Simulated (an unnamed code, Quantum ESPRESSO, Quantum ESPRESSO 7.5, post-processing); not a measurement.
# alpha-Ga2S3 ferroelectric layer, 1 layer against a metal electrode

Aim: potential against charge for alpha-Ga2S3 ferroelectric layer, 1 layer facing a metal electrode, and the capacitance that follows.

Main program and level: Quantum ESPRESSO 7.5; plane-wave DFT, PBEsol, GBRV ultrasoft pseudopotentials (geometry by the unnamed code with PAW datasets; geometry under PBE).

This is a report of a sequence of runs, with most program output left out.

### Step 1. The starting structure

The cell holds 5 atoms: 3 S and 2 Ga. Its edges and angles: a = 3.650 Å, b = 3.650 Å, c = 22.204 Å, α = 90.0°, β = 90.0°, γ = 120.0°. Vacuum lies along c.

### Step 2. Relaxation with the unnamed code

The geometry comes first, from a plane-wave PAW code, so that the later runs on this slab share one structure.

input.yaml reads:

```yaml
crystal:
  lattice:
    - [3.65, 0.0, 0.0]
    - [-1.825, 3.1609927238, 0.0]
    - [0.0, 0.0, 22.204285486]
  atoms:
    - { symbol: S, position: [0.0, 0.0, 0.3602908099] }
    - { symbol: Ga, position: [0.3333333333, 0.6666666667, 0.4110695039] }
    - { symbol: S, position: [0.3333333333, 0.6666666667, 0.5133020212] }
    - { symbol: Ga, position: [0.6666666667, 0.3333333333, 0.5834137511] }
    - { symbol: S, position: [0.0, 0.0, 0.6397091901] }
kpoints:
  mp_grid: { grid: [12, 12, 1] }
hamiltonian:
  xc: pbe
scf:
  occupations: { method: fermi_dirac, width: 0.05 }
  convergence: { dr2_threshold: 1.0e-08 }
efield:
  axis: 3
  dipole_correction: true
  ramp_position: 0.97
  ramp_width: 0.04
relax:
  f_tol: 0.01
  cell: { fix: [c, alpha, beta] }
output:
  write_potential: true
  write_density: true
  volumetric_format: npy
```

Launch:

```
> dft run input.yaml --threads 4 --pin off --max-ram 8192MiB --backend cpu --events-out ev --progress --plain --runs-dir out
```

It took 45 s on 4 threads of Intel Xeon Platinum 8259CL at 2.50GHz (Skylake/Cascade Lake), shared host; peak memory 0.61 GiB; 1.9 min of CPU time.

The steps of the relaxation:

```
step  energy less that of the first step (eV)  largest force component (eV/Å)  pressure (GPa)  volume (Å³)
   1                                   0.0000                          0.9662           -1.29       256.18
   2                                  -0.0714                          0.5268           -0.20       261.28
   3                                  -0.0970                          0.1181           -0.20       257.26
   4                                  -0.0988                          0.0350           -0.04       255.71
   5                                  -0.0989                          0.0096            0.00       255.40
  6*                                  -0.0988                          0.0096            0.00       255.40
```

Relaxation steps marked * repeat the geometry before them on a plane-wave basis chosen anew for their cell, so energy and pressure can jump there.

Forces are held to the 6 operations that the run works with; a distortion that breaks them can't arise in this run.

```
cell as run  before  after  change
      a (Å)   3.650  3.644  -0.2 %
      b (Å)   3.650  3.644  -0.2 %
```

The atoms that moved most (Å, along periodic axes as changes of fractional coordinates times the final cell, across vacuum about the mean position):

```
atom     dx     dy      dz  length
  S5  0.000  0.000  -0.133   0.133
  S1  0.000  0.000   0.118   0.118
 Ga2  0.000  0.000   0.044   0.044
 Ga4  0.000  0.000  -0.021   0.021
  S3  0.000  0.000  -0.009   0.009
```

Final coordinates:

```cif
data_structure
_symmetry_space_group_name_H-M 'P 1'
_symmetry_Int_Tables_number 1
_cell_length_a 3.6444
_cell_length_b 3.6444
_cell_length_c 22.2043
_cell_angle_alpha 90.000
_cell_angle_beta 90.000
_cell_angle_gamma 120.000
_cell_volume 255.40
loop_
_atom_site_label
_atom_site_type_symbol
_atom_site_fract_x
_atom_site_fract_y
_atom_site_fract_z
_atom_site_occupancy
S1 S 0.00000 0.00000 0.36562 1
Ga2 Ga 0.33333 0.66667 0.41306 1
S3 S 0.33333 0.66667 0.51288 1
Ga4 Ga 0.66667 0.33333 0.58248 1
S5 S 0.00000 0.00000 0.63374 1
```

This step gave:

```
free energy                                                      : -10275.2390 eV
Fermi energy                                                     : -0.3532 eV
gap by band count                                                : 1.652 eV
symmetry operations                                              : 6
dipole along the normal                                          : -0.08839 e·Å
vacuum level at the upper face over a Fermi level inside the gap : 5.936 eV
vacuum level at the lower face over a Fermi level inside the gap : 4.546 eV
```

### Step 3. SCF with pw.x: charge -0.0346 e

ESM with bc3 puts vacuum below and a metal electrode at the cell's upper end, z = c/2, which holds the counter charge and sets the zero of potential. tot_charge counts missing electrons, so a negative value adds electrons. The energies and forces that the log prints for charged cells are not used here.

Level of this step: plane-wave DFT, PBEsol, GBRV ultrasoft pseudopotentials (Quantum ESPRESSO 7.5).

q0.in reads:

```
&control
  prefix = 'q0'
  outdir = './out'
  pseudo_dir = './pseudo'
  calculation = 'scf'
  tprnfor = .true.
/
&system
  ibrav = 0
  nat = 5
  ntyp = 2
  ecutwfc = 40
  ecutrho = 200
  occupations = 'smearing'
  smearing = 'fd'
  degauss = 0.004
  assume_isolated = 'esm'
  esm_bc = 'bc3'
  tot_charge = -0.0346
/
&electrons
  conv_thr = 1e-08
  mixing_beta = 0.4
  electron_maxstep = 120
  mixing_mode = 'local-TF'
/
ATOMIC_SPECIES
  S   32.0600  s_pbesol_v1.4.uspp.F.UPF
  Ga  69.7230  ga_pbesol_v1.4.uspp.F.UPF
CELL_PARAMETERS angstrom
  3.64441081233676 0.00000000000000 -0.00000000000000
  -1.82220540616838 3.15615234531031 -0.00000000000000
  -0.00000000000000 -0.00000000000000 22.20428548600000
ATOMIC_POSITIONS crystal
  S   -0.000000000000 -0.000000000000 -0.089021967709
  Ga  0.333333333333 0.666666666667 -0.041585929474
  S   0.333333333333 0.666666666667 0.058233054488
  Ga  0.666666666667 0.333333333333 0.127831873788
  S   -0.000000000000 -0.000000000000 0.179094670173
K_POINTS automatic
  24 24 1 0 0 0
```

Launch:

```
> OMP_NUM_THREADS=1 mpirun -n 4 pw.x -nk 4 -in q0.in > q0.out
```

This step gave:

```
Fermi energy                                                   : -1.716 eV
vacuum line at the lower end of the cell, over the Fermi level : 3.803 eV
slope of the potential above                                   : -0.5440 eV/Å
vacuum line at the upper end of the cell, over the Fermi level : 1.717 eV
```

The potential energy, planar mean oscillates, so the rows of the table below give means over windows of 1 Å about each position, cut where the curve ends. Its maxima inside the range that stand out by 2 % of the span (Å: eV): 0.2: 1.09, 2.1: -3.29, 3.4: -8.46, 5.8: 4.43. Its minima: -1.9: -12.8, 1.3: -9.78, 2.9: -9.39, 3.9: -11.2.

Electrostatic potential energy of an electron; zero at the Fermi level. Table of potential energy, planar mean by z; means over each step:

z (Å), potential energy, planar mean (eV) and a bar from the least value:
```
      -11        3.8 #############################
      -10        3.8 #############################
       -9        3.8 #############################
       -8        3.8 #############################
       -7        3.8 #############################
       -6        3.8 #############################
       -5        3.8 #############################
       -4        3.7 #############################
       -3        1.3 ########################
       -2      -10.5 
       -1      -10.0 #
        0       -1.1 ###################
        1       -5.9 #########
        2       -5.3 ###########
        3       -8.8 ####
        4       -8.9 ###
        5        2.4 ##########################
        6        4.4 ##############################
        7        3.9 #############################
        8        3.4 ############################
        9        2.9 ###########################
       10        2.3 ##########################
```

The run needed 25 iterations to bring the estimated error under 1e-08 Ry.

Inside the slab this potential holds the local part of the pseudopotentials, which can be repulsive at the nuclei; only its value in the vacuum has a meaning of its own.

Gauss's law asks for a slope of 180.95 q/A = -0.544 eV/Å in the gap; the run gives -0.544.

### Step 4. Ground state: charge -0.0173 e

The charge is stepped; where the run before has converged, its density is the start.

q1.in is the input of step 3 with these lines changed:

```diff
@@ -1,3 +1,3 @@
 &control
-  prefix = 'q0'
+  prefix = 'q1'
   outdir = './out'
@@ -18,3 +18,3 @@
   esm_bc = 'bc3'
-  tot_charge = -0.0346
+  tot_charge = -0.0173
 /
@@ -25,2 +25,3 @@
   mixing_mode = 'local-TF'
+  startingpot = 'file'
 /
```

Launch:

```
> cp -r out/q0.save out/q1.save
> OMP_NUM_THREADS=1 mpirun -n 4 pw.x -nk 4 -in q1.in > q1.out
```

This step gave:

```
Fermi energy                                                   : -3.450 eV
vacuum line at the lower end of the cell, over the Fermi level : 3.827 eV
slope of the potential above                                   : -0.2720 eV/Å
vacuum line at the upper end of the cell, over the Fermi level : 3.451 eV
```

The electrode's potential over the Fermi level goes from 1.717 to 3.451 eV, the far face's from 3.803 to 3.827 eV.

### Step 5. Ground state

q2.in is the input of step 4 with these lines changed:

```diff
@@ -1,3 +1,3 @@
 &control
-  prefix = 'q1'
+  prefix = 'q2'
   outdir = './out'
@@ -18,3 +18,3 @@
   esm_bc = 'bc3'
-  tot_charge = -0.0173
+  tot_charge = 0.0
 /
```

Launch:

```
> cp -r out/q1.save out/q2.save
> OMP_NUM_THREADS=1 mpirun -n 4 pw.x -nk 4 -in q2.in > q2.out
```

Read from the output:

```
Fermi energy                                                   : -5.944 eV
vacuum line at the lower end of the cell, over the Fermi level : 4.576 eV
slope of the potential above                                   : 4.18e-5 eV/Å
vacuum line at the upper end of the cell, over the Fermi level : 5.944 eV
```

The run needed 21 iterations to bring the estimated error under 1e-08 Ry.

The electrode's potential over the Fermi level goes from 3.451 to 5.944 eV, the far face's from 3.827 to 4.576 eV. The neutral sheet has a gap, in which the smearing places the Fermi level.

### Step 6. Self-consistent run: charge 0.0173 e

q3.in is the input of step 5 with these lines changed:

```diff
@@ -1,3 +1,3 @@
 &control
-  prefix = 'q2'
+  prefix = 'q3'
   outdir = './out'
@@ -18,3 +18,3 @@
   esm_bc = 'bc3'
-  tot_charge = 0.0
+  tot_charge = 0.0173
 /
```

Launch:

```
> cp -r out/q2.save out/q3.save
> OMP_NUM_THREADS=1 mpirun -n 4 pw.x -nk 4 -in q3.in > q3.out
```

Read from the output:

- Fermi energy: -8.398 eV
- vacuum line at the lower end of the cell, over the Fermi level: 5.332 eV
- slope of the potential above: 0.2721 eV/Å
- vacuum line at the upper end of the cell, over the Fermi level: 8.398 eV

The electrode's potential over the Fermi level goes from 5.944 to 8.398 eV, the far face's from 4.576 to 5.332 eV. The neutral sheet has a gap, in which the smearing places the Fermi level.

### Step 7. Ground state: charge 0.0346 e

q4.in is the input of step 6 with these lines changed:

```diff
@@ -1,3 +1,3 @@
 &control
-  prefix = 'q3'
+  prefix = 'q4'
   outdir = './out'
@@ -18,3 +18,3 @@
   esm_bc = 'bc3'
-  tot_charge = 0.0173
+  tot_charge = 0.0346
 /
```

Launch:

```
> cp -r out/q3.save out/q4.save
> OMP_NUM_THREADS=1 mpirun -n 4 pw.x -nk 4 -in q4.in > q4.out
```

Read from the output:

| Property | Result |
| --- | --- |
| Fermi energy | -10.14 eV |
| vacuum line at the lower end of the cell, over the Fermi level | 5.370 eV |
| slope of the potential above | 0.5441 eV/Å |
| vacuum line at the upper end of the cell, over the Fermi level | 10.14 eV |

The electrode's potential over the Fermi level goes from 8.398 to 10.139 eV, the far face's from 5.332 to 5.370 eV.

### Step 8. SCF with pw.x: charge 0.0692 e

q5.in is the input of step 7 with these lines changed:

```diff
@@ -1,3 +1,3 @@
 &control
-  prefix = 'q4'
+  prefix = 'q5'
   outdir = './out'
@@ -18,3 +18,3 @@
   esm_bc = 'bc3'
-  tot_charge = 0.0346
+  tot_charge = 0.0692
 /
```

Launch:

```
> cp -r out/q4.save out/q5.save
> OMP_NUM_THREADS=1 mpirun -n 4 pw.x -nk 4 -in q5.in > q5.out
```

This step gave:

* Fermi energy: -13.60 eV
* vacuum line at the lower end of the cell, over the Fermi level: 5.411 eV
* slope of the potential above: 1.088 eV/Å
* vacuum line at the upper end of the cell, over the Fermi level: 13.60 eV

The electrode's potential over the Fermi level goes from 10.139 to 13.597 eV, the far face's from 5.370 to 5.411 eV.

Gauss's law asks for a slope of 180.95 q/A = 1.089 eV/Å in the gap; the run gives 1.088.

Each curve counts from the Fermi level of its own run.

The potential energy (potential at -0.0346 e) oscillates, so the rows of the table below give means over windows of 1 Å about each position, cut where the curve ends. Its maxima inside the range that stand out by 2 % of the span (Å: eV): 0.2: 1.09, 2.1: -3.29, 3.4: -8.46, 5.8: 4.43. Its minima: -1.9: -12.8, 1.3: -9.78, 2.9: -9.39, 3.9: -11.2.

The runs together. The potential energy by z; means over each step:

```
z (Å)  potential at -0.0346 e (eV)  potential at -0.0173 e (eV)  potential at 0 e (eV)  potential at 0.0173 e (eV)  potential at 0.0346 e (eV)  potential at 0.0692 e (eV)
  -11                         3.80                         3.83                   4.58                        5.33                        5.37                        5.41
  -10                         3.80                         3.83                   4.58                        5.33                        5.37                        5.41
   -9                         3.80                         3.83                   4.58                        5.33                        5.37                        5.41
   -8                         3.80                         3.83                   4.58                        5.33                        5.37                        5.41
   -7                         3.80                         3.83                   4.58                        5.33                        5.37                        5.41
   -6                         3.80                         3.83                   4.58                        5.33                        5.37                        5.41
   -5                         3.80                         3.82                   4.57                        5.33                        5.36                        5.41
   -4                         3.69                         3.71                   4.47                        5.22                        5.26                        5.30
   -3                         1.31                         1.33                   2.08                        2.84                        2.88                        2.92
   -2                        -10.5                        -10.5                  -9.76                       -9.01                       -8.97                       -8.93
   -1                        -9.97                        -9.94                  -9.19                       -8.44                       -8.40                       -8.36
    0                        -1.06                        -1.02                 -0.241                       0.509                       0.542                       0.573
    1                        -5.94                        -5.89                  -5.09                       -4.36                       -4.33                       -4.32
    2                        -5.25                        -5.20                  -4.40                       -3.65                       -3.62                       -3.59
    3                        -8.79                        -8.72                  -7.89                       -7.12                       -7.07                       -7.01
    4                        -8.85                        -8.76                  -7.92                       -7.14                       -7.08                       -7.00
    5                         2.42                         2.58                   3.50                        4.36                        4.51                        4.78
    6                         4.36                         4.72                   5.84                        6.91                        7.27                        7.97
    7                         3.94                         4.56                   5.94                        7.28                        7.90                        9.13
    8                         3.40                         4.29                   5.94                        7.55                        8.45                        10.2
    9                         2.86                         4.02                   5.94                        7.83                        9.00                        11.3
   10                         2.32                         3.75                   5.94                        8.10                        9.54                        12.4
```

### Step 9. Potential against charge, and the capacitance

The electrode's potential less the Fermi level by charge of the slab:

```
charge of the slab (1e13 e/cm²)  electrode's potential less the Fermi level (eV)
                          -3.01                                             1.72
                          -1.50                                             3.45
                           0.00                                             5.94
                           1.50                                             8.40
                           3.01                                             10.1
                           6.02                                             13.6
```

Slopes between neighbouring charges; a slope that includes zero charge spans the gap. The differential capacitance by charge of the slab:

```
charge of the slab (1e13 e/cm²)  differential capacitance (μF/cm²)
                          -2.26                               1.39
                          -0.75                              0.966
                           0.75                              0.982
                           2.26                               1.38
                           4.51                               1.39
```

(Continued in part 2 of 2.)

[Logs are printed without paths, hosts, clocks, repeated set-up lines and the standing remarks that a program may print on its own settings, such as how far it seeks lower states.]

[Hosts, paths, dates, database ids (printed as entryN), source tags and the programs' standing remarks are cut or masked in the printed files.]

[Maps of the electrostatic potential energy from the unnamed code leave out the sawtooth potential of an applied field or a dipole correction, so their vacuum need not be flat; planar profiles and work functions include it.]
